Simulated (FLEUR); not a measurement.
# 1 ML Ni on Pt(111), fcc site, 2 substrate layers: anisotropy, exchange couplings and Dzyaloshinskii–Moriya interaction by force theorems

One state of 1 ML Ni on Pt(111), fcc site, 2 substrate layers is converged without symmetry. Force theorems then give its anisotropy, exchange couplings and Dzyaloshinskii–Moriya interaction.

Calculated with FLEUR MaX-R8.1; LDA (VWN); all-electron FLAPW film, Dirac cores, scalar-relativistic bands.

## Step 1: Set-up

The cell holds 3 atoms: 2 Pt and 1 Ni. Cell: a = 2.773 Å, b = 2.773 Å, c = 18.346 Å, α = 90.0°, β = 90.0°, γ = 120.0°. Pseudomorphic film on a typed substrate lattice, hard-sphere layer spacings, unrelaxed. Vacuum lies along c.

## Step 2: Reference state

The force theorems are single passes in this state's potential, so it has to be converged first.

No symmetry is used, so that later steps may turn the spins freely; k and −k are joined. FLEUR takes the sheet as a true film: the images along c are dropped, heights are typed in bohr, and the vacuum on both sides is semi-infinite. inpgen writes inp.xml from crystal.txt; cutoffs, mixing, functional, smearing and local orbitals are then set in the file. The k list scf (kpts.xml, not shown) is a Γ-centred 12×12×1 mesh; where the ranks do not divide the number of points, some are split in two of half the weight.

The input, inp.xml:

```
<?xml version="1.0" encoding="UTF-8" standalone="no"?>
<fleurInput fleurInputVersion="0.39">
   <comment>
      NiPt2
   </comment>
   <calculationSetup>
      <cutoffs Kmax="3.6" Gmax="10.8" GmaxXC="10.8" numbands="0"/>
      <scfLoop itmax="120" minDistance="0.00002" maxIterBroyd="15" imix="Anderson" alpha="0.03" precondParam="0.0" spinf="2.0" sdNocoIR="T"/>
      <coreElectrons ctail="F" frcor="F" kcrel="0" coretail_lmax="0"/>
      <xcFunctional name="vwn" relativisticCorrections="F"/>
      <magnetism jspins="2" l_noco="F" l_ss="F">
         <qss>0.0 0.0 0.0</qss>
         <mtNocoParams l_mperp="F" l_mtNocoPot="F" l_relaxSQA="F" mag_mixing_scheme="0" mix_RelaxWeightOffD="1.0" l_constrained="F" mix_constr="1.0"/>
         <sourceFreeMag l_sourceFree="F" l_scaleMag="F" mag_scale="1.0"/>
      </magnetism>
      <soc l_soc="F" theta="0.0" phi="0.0" spav="F"/>
      <expertModes spex="0" secvar="F"/>
      <geometryOptimization l_f="F" forcealpha="1.0" forcemix="BFGS" epsdisp="0.00001" epsforce="0.00001"/>
      <ldaU l_linMix="F" mixParam="0.05" spinf="1.0"/>
   </calculationSetup>
   <cell>
      <bzIntegration valenceElectrons="50.0" mode="hist" fermiSmearingEnergy="0.00293995">
         <kPointListSelection listName="scf"/>
         <xi:include xmlns:xi="http://www.w3.org/2001/XInclude" href="kpts.xml"> </xi:include>
      </bzIntegration>
      <xi:include xmlns:xi="http://www.w3.org/2001/XInclude" href="sym.xml"> </xi:include>
      <filmLattice scale="1.0" dVac="13.73" dTilda="16.23">
         <bravaisMatrixFilm>
            <row-1>    5.2404582132704638     0.0000004455974202</row-1>
            <row-2>   -2.6202294925267551     4.5383697173563116</row-2>
         </bravaisMatrixFilm>
         <vacuumEnergyParameters vacuum="1" spinUp="-.25" spinDown="-.25"/>
         <vacuumEnergyParameters vacuum="2" spinUp="-.25" spinDown="-.25"/>
      </filmLattice>
   </cell>
   <atomSpecies>
      <species name="Platinum (Pt)" element="Pt" atomicNumber="78">
         <mtSphere radius="2.36" gridPoints="781" logIncrement="0.017"/>
         <atomicCutoffs lmax="8" lnonsphr="6"/>
         <electronConfig flipSpins="F">
            <coreConfig>(1s1/2) (2s1/2) (2p1/2) (2p3/2) (3s1/2) (3p1/2) (3p3/2) (4s1/2) (3d3/2) (3d5/2) (4p1/2) (4p3/2) (5s1/2) (4d3/2) (4d5/2) (4f5/2) (4f7/2)</coreConfig>
            <valenceConfig>(5p1/2) (5p3/2) (6s1/2) (5d3/2) (5d5/2)</valenceConfig>
            <stateOccupation state="(6s1/2)" spinUp="0.500000" spinDown="0.500000"/>
            <stateOccupation state="(5d3/2)" spinUp="1.800000" spinDown="1.800000"/>
            <stateOccupation state="(5d5/2)" spinUp="2.700000" spinDown="2.700000"/>
         </electronConfig>
         <energyParameters s="6" p="6" d="5" f="5"/>
         <lo type="SCLO" l="1" n="5" eDeriv="0"/>
      </species>
      <species name="Nickel (Ni1.000" element="Ni" atomicNumber="28">
         <mtSphere radius="2.36" gridPoints="781" logIncrement="0.016"/>
         <atomicCutoffs lmax="8" lnonsphr="6"/>
         <electronConfig flipSpins="F">
            <coreConfig>(1s1/2) (2s1/2) (2p1/2) (2p3/2)</coreConfig>
            <valenceConfig>(3s1/2) (3p1/2) (3p3/2) (4s1/2) (3d3/2) (3d5/2)</valenceConfig>
            <stateOccupation state="(3d3/2)" spinUp="1.6" spinDown="1.6"/>
            <stateOccupation state="(3d5/2)" spinUp="2.9" spinDown="1.9"/>
         </electronConfig>
         <energyParameters s="4" p="4" d="3" f="4"/>
         <lo type="SCLO" l="0" n="3" eDeriv="0"/>
         <lo type="SCLO" l="1" n="3" eDeriv="0"/>
      </species>
   </atomSpecies>
   <atomGroups>
      <atomGroup species="Platinum (Pt)">
         <filmPos label="                   1">.0000000000 .0000000000 -4.1067659536</filmPos>
         <force calculate="T" relaxXYZ="TTT"/>
         <nocoParams  alpha="0.0" beta="0.0"/>
      </atomGroup>
      <atomGroup species="Platinum (Pt)">
         <filmPos label="                   2">-1.000/3.000 1.000/3.000 .1720311063</filmPos>
         <force calculate="T" relaxXYZ="TTT"/>
         <nocoParams  alpha="0.0" beta="0.0"/>
      </atomGroup>
      <atomGroup species="Nickel (Ni1.000">
         <filmPos label="                   3">1.000/3.000 -1.000/3.000 4.1067659536</filmPos>
         <force calculate="T" relaxXYZ="TTT"/>
         <nocoParams  alpha="0.0" beta="0.0"/>
      </atomGroup>
   </atomGroups>
   <output dos="F" band="F" slice="F">
      <bandDOS minEnergy="-.5*Htr" maxEnergy="0.5*Htr" sigma="0.015" storeEVData="T"/>
      <plotting iplot="0" polar="F">
         <plot TwoD="T" vec1="  1.0  0.0  0.0" vec2="  0.0  1.0  0.0" vec3="  0.0  0.0  1.0" zero="  0.0  0.0 -0.5" file="plot"/>
      </plotting>
      <moessbauerParams electricFieldGradient="F" isomerShift="F" coreHyperfine="F" valenceHyperfine="F"/>
   </output>
</fleurInput>
```

The input, crystal.txt:

```
NiPt2
&input film=T cartesian=F /
2.77313106119  0.00000023580  0.00000000000
-1.38656573480  2.40160182911  0.00000000000
0.00000000000  0.00000000000  1.00000000000
1.8897261246
1.0 1.0 1.0

3
78 0.00000000000  0.00000000000  -4.10676595356
78 0.66666666667  0.33333333333  0.17203110627
28 0.33333333333  0.66666666667  4.10676595356 : 1.000

&kpt div1=12 div2=12 div3=1 gamma=T /
```

Run with:

```bash
$ OMP_NUM_THREADS=1 inpgen -f crystal.txt -nosym -noco > inpgen.log  # inp.xml is then edited as shown
$ OMP_NUM_THREADS=1 mpirun -n 4 fleur_MPI > fleur.log
```

Log:

```text
Welcome to FLEUR        (www.flapw.de)
      MaX-Release 8.1          (www.max-centre.eu)

 ========== k-point set info ==========
 Selected k-point list: scf
 k-point list type: mesh
 0 x 0 x 0
 Number of k points: 76

 ------------Calculation Setup---------------------------
 Number of MPI-tasks      :            4
 Number of PE/node        :            4
 Number of OMP-threads    :            1
 k-points in parallel     :            4
 pe's per k-point         :            1
 No of k-point loops      :           19
 Eigenvalue solver        :       lapack
 Number of basis functions:          339
 Approximate size of matrices (H+S) per k-point:         0.003 GB
 --------------------------------------------------------
 Iteration:     1   Distance:      38.05508260 me/bohr^3
 Iteration:     2   Distance:      16.76292947 me/bohr^3
 Iteration:     3   Distance:      27.00721042 me/bohr^3
 Iteration:     4   Distance:      25.04074145 me/bohr^3
 Iteration:     5   Distance:      11.04344115 me/bohr^3
 Iteration:     6   Distance:       9.36474944 me/bohr^3
 Iteration:     7   Distance:       8.44656361 me/bohr^3
 Iteration:     8   Distance:       8.61850121 me/bohr^3
 Iteration:     9   Distance:       3.84110005 me/bohr^3
 Iteration:    10   Distance:       4.18466017 me/bohr^3
[... 26 iterations left out ...]
 Iteration:    37   Distance:       0.00063376 me/bohr^3
 Iteration:    38   Distance:       0.00043195 me/bohr^3
 Iteration:    39   Distance:       0.00036780 me/bohr^3
 Iteration:    40   Distance:       0.00020271 me/bohr^3
 Iteration:    41   Distance:       0.00006601 me/bohr^3
 Iteration:    42   Distance:       0.00006596 me/bohr^3
 Iteration:    43   Distance:       0.00004649 me/bohr^3
 Iteration:    44   Distance:       0.00005312 me/bohr^3
 Iteration:    45   Distance:       0.00004132 me/bohr^3
 Iteration:    46   Distance:       0.00001916 me/bohr^3

 ********************************************************************
 Run finished successfully
 Stop message:
   all done
 ********************************************************************

--- out.xml (last complete iteration) ---
<iteration numberForCurrentRun="   46" overallNumber="   46">
         [... left out ...]
         <bandgap value="0.0000001084" units="eV"/>
         <sumValenceSingleParticleEnergies value="-57.1170701198" units="Htr"/>
         <FermiEnergy value="-0.1933452383" units="Htr"/>
         <valenceDensity>
            <mtCharges spin="1">
               <mtCharge atomType="1" total="7.0680371" s="0.2100637" p="3.0968997" d="3.7417632" f="0.0153832"/>
               <mtCharge atomType="2" total="7.1484911" s="0.2056788" p="3.1262837" d="3.7912115" f="0.0203845"/>
               <mtCharge atomType="3" total="8.9226289" s="1.2000817" p="3.1299228" d="4.5806489" f="0.0089478"/>
            </mtCharges>
            <mtCharges spin="2">
               <mtCharge atomType="1" total="6.8620741" s="0.2064188" p="3.0957973" d="3.5410411" f="0.0150206"/>
               <mtCharge atomType="2" total="6.8412361" s="0.2069682" p="3.1291372" d="3.4797057" f="0.0206449"/>
               <mtCharge atomType="3" total="8.0557468" s="1.1983616" p="3.1338165" d="3.7119168" f="0.0087679"/>
            </mtCharges>
            <spinDependentCharge spin="1" total="25.6898006" interstitial="2.4400947" mtSpheres="23.1391571" vacuum1="0.0420548" vacuum2="0.0684940"/>
            <spinDependentCharge spin="2" total="24.3101997" interstitial="2.4459357" mtSpheres="21.7590570" vacuum1="0.0424562" vacuum2="0.0627508"/>
            <totalCharge value="50.0000003494"/>
         </valenceDensity>
         [... left out ...]
         <allElectronCharges>
            <spinDependentCharge spin="1" total="92.6898007" interstitial="2.4422703" mtSpheres="90.1369815" vacuum1="0.0420548" vacuum2="0.0684940"/>
            <spinDependentCharge spin="2" total="91.3101997" interstitial="2.4481087" mtSpheres="88.7568840" vacuum1="0.0424562" vacuum2="0.0627508"/>
            <totalCharge value="184.0000003708"/>
         </allElectronCharges>
         <magneticMomentsInMTSpheres units="muBohr">
            <globalMagMoment atomType="1" vec="0.00000   0.00000   0.20596"/>
            <localMagMoment atomType="1" vec="0.00000   0.00000   0.20596"/>
            <globalMagMoment atomType="2" vec="0.00000   0.00000   0.30725"/>
            <localMagMoment atomType="2" vec="0.00000   0.00000   0.30725"/>
            <globalMagMoment atomType="3" vec="0.00000   0.00000   0.86688"/>
            <localMagMoment atomType="3" vec="0.00000   0.00000   0.86688"/>
         </magneticMomentsInMTSpheres>
         <moessbauerParams unitsHFF="kG" unitsIS="e/bohr^3" unitsEFG="Htr/bohr^2">
         </moessbauerParams>
         <totalEnergy value="   -38391.2879262259" units="Htr">
            <sumOfEigenvalues value="   -23620.7574247932">
               <coreElectrons value="-23563.6403546734"/>
               <valenceElectrons value="-57.1170701198"/>
            </sumOfEigenvalues>
            <densityCoulombPotentialIntegral value="-66346.0183997741"/>
            <densityEffectivePotentialIntegral value="-67348.0041515069"/>
            <chargeDenXCDenIntegral value="-754.9450238435"/>
            <FockExchangeEnergyValence value="0.0000000000"/>
            <FockExchangeEnergyCore value="0.0000000000"/>
            <atomTypeDependentContributions atomType="1">
               <electronNucleiInteractionDifferentMTs value="23156.7120361771"/>
               <MadelungTerm value="-25.7505441950"/>
            </atomTypeDependentContributions>
            <atomTypeDependentContributions atomType="2">
               <electronNucleiInteractionDifferentMTs value="23157.7665910941"/>
               <MadelungTerm value="-24.0617794676"/>
            </atomTypeDependentContributions>
            <atomTypeDependentContributions atomType="3">
               <electronNucleiInteractionDifferentMTs value="1822.2579420709"/>
               <MadelungTerm value="-4.0315362043"/>
            </atomTypeDependentContributions>
            <tkbTimesEntropy value="0.0046862511"/>
            <freeEnergy value="-38391.2926124770"/>
            <extrapolationTo0K value="-38391.2902693514"/>
         </totalEnergy>
         <densityConvergence units="me/bohr^3">
            <chargeDensity spin="1" distance="0.0000103125"/>
            <chargeDensity spin="2" distance="0.0000105203"/>
            <overallChargeDensity distance="0.0000081739"/>
            <spinDensity distance="0.0000191634"/>
         </densityConvergence>
      </iteration>
```

It took 4.6 min on 4 MPI ranks of Intel Xeon Platinum 8488C (Sapphire Rapids), shared host; peak memory 0.78 GiB.

Spin moment in the muffin-tin sphere by atom:

| atom | spin moment in the muffin-tin sphere (μB) |
| --- | --- |
| Pt1 | 0.206 |
| Pt2 | 0.307 |
| Ni3 | 0.867 |

This step gave:

- free energy: -1044680.2918 eV
- program's band gap on this mesh (in a metal only a level spacing): 1.08e-7 eV
- magnetization: 1.380 μB
- final state: ferromagnetic

After 46 cycles the largest moment stands at 0.867 μB.

## Step 3: Energy against the direction of the moments, rung 1

Anisotropy is a small difference, so it is taken from sums over occupied states at a frozen potential, where most errors cancel.

One pass with spin–orbit coupling for each direction, from the saved density. The k list mae (kpts.xml, not shown) is a Γ-centred 9×9×1 mesh.

inp.xml: that of step 2 with these lines changed.

```diff
@@ -6,4 +6,4 @@
    <calculationSetup>
-      <cutoffs Kmax="3.6" Gmax="10.8" GmaxXC="10.8" numbands="0"/>
-      <scfLoop itmax="120" minDistance="0.00002" maxIterBroyd="15" imix="Anderson" alpha="0.03" precondParam="0.0" spinf="2.0" sdNocoIR="T"/>
+      <cutoffs Kmax="3.6" Gmax="10.8" GmaxXC="10.8" numbands="122"/>
+      <scfLoop itmax="1" minDistance="0.00002" maxIterBroyd="15" imix="Anderson" alpha="0.03" precondParam="0.0" spinf="2.0" sdNocoIR="T"/>
       <coreElectrons ctail="F" frcor="F" kcrel="0" coretail_lmax="0"/>
@@ -15,3 +15,3 @@
       </magnetism>
-      <soc l_soc="F" theta="0.0" phi="0.0" spav="F"/>
+      <soc l_soc="T" theta="0.0" phi="0.0" spav="F"/>
       <expertModes spex="0" secvar="F"/>
@@ -22,3 +22,3 @@
       <bzIntegration valenceElectrons="50.0" mode="hist" fermiSmearingEnergy="0.00293995">
-         <kPointListSelection listName="scf"/>
+         <kPointListSelection listName="mae"/>
          <xi:include xmlns:xi="http://www.w3.org/2001/XInclude" href="kpts.xml"> </xi:include>
@@ -87,2 +87,5 @@
    </output>
+   <forceTheorem>
+      <MAE theta="0.0 1.5707963 1.5707963 0.7853982" phi="0.0 0.0 1.5707963 0.0"/>
+   </forceTheorem>
 </fleurInput>
```

Run with:

```bash
$ OMP_NUM_THREADS=1 mpirun -n 4 fleur_MPI -warn_only > fleur.log
```

Log:

```text
[banner, memory and clock lines left out]
Welcome to FLEUR        (www.flapw.de)
      MaX-Release 8.1          (www.max-centre.eu)

 ========== k-point set info ==========
 Selected k-point list: mae
 k-point list type: mesh
 0 x 0 x 0
 Number of k points: 84

 [... set-up left out ...]
 ********************************************************************
 Run finished successfully
 Stop message:
   Forcetheorem MAE
 ********************************************************************

--- out.xml (force theorem) ---
<Forcetheorem_MAE Angles="4" units="Htr">
            <Angle theta="0.0000000" phi="0.0000000" ev-sum="-57.214946637"/>
            <Angle theta="1.5707963" phi="0.0000000" ev-sum="-57.214796923"/>
            <Angle theta="1.5707963" phi="1.5707963" ev-sum="-57.214796729"/>
            <Angle theta="0.7853982" phi="0.0000000" ev-sum="-57.214871513"/>
         </Forcetheorem_MAE>
```

Run time: 40 s. Hardware: 4 MPI ranks; peak memory 0.63 GiB; 2.7 min of CPU time.

Anisotropy energies, by row:

| axis | x | y | z | band energy less the first axis' (meV a cell) |
| --- | --- | --- | --- | --- |
| z | 0 | 0 | 1 | 0 |
| x | 1 | 0 | 0 | 4.074 |
| y | 0 | 1 | 0 | 4.079 |
| 45 degrees from z toward x | 0.7071 | 0 | 0.7071 | 2.044 |

Shape anisotropy is not in these numbers.

## Step 4: Anisotropy by the force theorem, rung 2

A second rung shows how far the first can be trusted.

The k list mae (kpts.xml, not shown) is a Γ-centred 27×27×1 mesh.

inp.xml is that of step 3.

Log:

```text
[banner, memory and clock lines left out]
Welcome to FLEUR        (www.flapw.de)
      MaX-Release 8.1          (www.max-centre.eu)

 ========== k-point set info ==========
 Selected k-point list: mae
 k-point list type: mesh
 0 x 0 x 0
 Number of k points: 732

 [... set-up left out ...]
 ********************************************************************
 Run finished successfully
 Stop message:
   Forcetheorem MAE
 ********************************************************************

--- out.xml (force theorem) ---
<Forcetheorem_MAE Angles="4" units="Htr">
            <Angle theta="0.0000000" phi="0.0000000" ev-sum="-57.214663334"/>
            <Angle theta="1.5707963" phi="0.0000000" ev-sum="-57.214524357"/>
            <Angle theta="1.5707963" phi="1.5707963" ev-sum="-57.214524494"/>
            <Angle theta="0.7853982" phi="0.0000000" ev-sum="-57.214594447"/>
         </Forcetheorem_MAE>
```

Wall time 5.7 min (4 MPI ranks); peak memory 2.3 GiB; 23 min of CPU time.

Anisotropy energies, by row:

| axis | x | y | z | band energy less the first axis' (meV a cell) |
| --- | --- | --- | --- | --- |
| z | 0 | 0 | 1 | 0 |
| x | 1 | 0 | 0 | 3.782 |
| y | 0 | 1 | 0 | 3.778 |
| 45 degrees from z toward x | 0.7071 | 0 | 0.7071 | 1.875 |

## Step 5: Cone spirals, atoms 2 and 2, phase 0°

A narrow cone is a small rotation, for which the force theorem holds; spirals of any q fit in this cell.

The named atoms tilt by 20° and precess with wavevector q; single atoms give J_aa(q), pairs at phases 0° and 90° the two parts of J_ab(q). The points are the irreducible ones of a 6×6×1 mesh. The k list spirals (kpts.xml, not shown) is a Γ-centred 12×12×1 mesh.

inp.xml: that of step 4 with these lines changed.

```diff
@@ -6,3 +6,3 @@
    <calculationSetup>
-      <cutoffs Kmax="3.6" Gmax="10.8" GmaxXC="10.8" numbands="122"/>
+      <cutoffs Kmax="3.6" Gmax="10.8" GmaxXC="10.8" numbands="0"/>
       <scfLoop itmax="1" minDistance="0.00002" maxIterBroyd="15" imix="Anderson" alpha="0.03" precondParam="0.0" spinf="2.0" sdNocoIR="T"/>
@@ -10,3 +10,3 @@
       <xcFunctional name="vwn" relativisticCorrections="F"/>
-      <magnetism jspins="2" l_noco="F" l_ss="F">
+      <magnetism jspins="2" l_noco="T" l_ss="T">
          <qss>0.0 0.0 0.0</qss>
@@ -15,3 +15,3 @@
       </magnetism>
-      <soc l_soc="T" theta="0.0" phi="0.0" spav="F"/>
+      <soc l_soc="F" theta="0.0" phi="0.0" spav="F"/>
       <expertModes spex="0" secvar="F"/>
@@ -22,3 +22,3 @@
       <bzIntegration valenceElectrons="50.0" mode="hist" fermiSmearingEnergy="0.00293995">
-         <kPointListSelection listName="mae"/>
+         <kPointListSelection listName="spirals"/>
          <xi:include xmlns:xi="http://www.w3.org/2001/XInclude" href="kpts.xml"> </xi:include>
@@ -72,3 +72,3 @@
          <force calculate="T" relaxXYZ="TTT"/>
-         <nocoParams  alpha="0.0" beta="0.0"/>
+         <nocoParams  alpha="0.0" beta="0.3490659"/>
       </atomGroup>
@@ -88,3 +88,11 @@
    <forceTheorem>
-      <MAE theta="0.0 1.5707963 1.5707963 0.7853982" phi="0.0 0.0 1.5707963 0.0"/>
+      <spinSpiralDispersion>
+         <q>0.00000000 0.00000000 0.00000000</q>
+         <q>0.00000000 0.16666667 0.00000000</q>
+         <q>0.00000000 0.33333333 0.00000000</q>
+         <q>0.00000000 0.50000000 0.00000000</q>
+         <q>0.16666667 0.16666667 0.00000000</q>
+         <q>0.16666667 0.33333333 0.00000000</q>
+         <q>0.33333333 0.33333333 0.00000000</q>
+      </spinSpiralDispersion>
    </forceTheorem>
```

Log:

```text
[banner, memory and clock lines left out]
Welcome to FLEUR        (www.flapw.de)
      MaX-Release 8.1          (www.max-centre.eu)
 qss = 0 ; not a spin-spiral!

 ========== k-point set info ==========
 Selected k-point list: spirals
 k-point list type: mesh
 0 x 0 x 0
 Number of k points: 144

 [... set-up left out ...]
 ********************************************************************
 Run finished successfully
 Stop message:
   Forcetheorem:SpinSpiralDispersion
 ********************************************************************

--- out.xml (force theorem) ---
<Forcetheorem_SSDISP qvectors="7" units="Htr">
            <Entry q="1" ev-sum="-57.1169906"/>
            <Entry q="2" ev-sum="-57.1169870"/>
            <Entry q="3" ev-sum="-57.1169813"/>
            <Entry q="4" ev-sum="-57.1169806"/>
            <Entry q="5" ev-sum="-57.1169828"/>
            <Entry q="6" ev-sum="-57.1169807"/>
            <Entry q="7" ev-sum="-57.1169798"/>
         </Forcetheorem_SSDISP>
```

It took 2.3 min on 4 MPI ranks; peak memory 0.77 GiB.

Spiral energies, by row:

| q1 | q2 | q3 | band energy less that at q = 0 (meV a cell) |
| --- | --- | --- | --- |
| 0 | 0 | 0 | 0 |
| 0 | 0.1667 | 0 | 0.09796 |
| 0 | 0.3333 | 0 | 0.2531 |
| 0 | 0.5 | 0 | 0.2721 |
| 0.1667 | 0.1667 | 0 | 0.2122 |
| 0.1667 | 0.3333 | 0 | 0.2694 |
| 0.3333 | 0.3333 | 0 | 0.2939 |

(Part 1 of 3 ends here.)

[Logs and program files are shortened in this print: banners, set-up blocks, solver, clock and traceback lines can be left out without a mark of their own.]

[Logs are printed without paths, hosts, clocks, repeated set-up lines and the standing remarks that a program may print on its own settings, such as how far it seeks lower states.]

[Hosts, paths, dates, database ids (printed as entryN), source tags and the programs' standing remarks are cut or masked in the printed files.]

[Where a cell is said to come from a database of computed structures, the database is the Materials Project.]
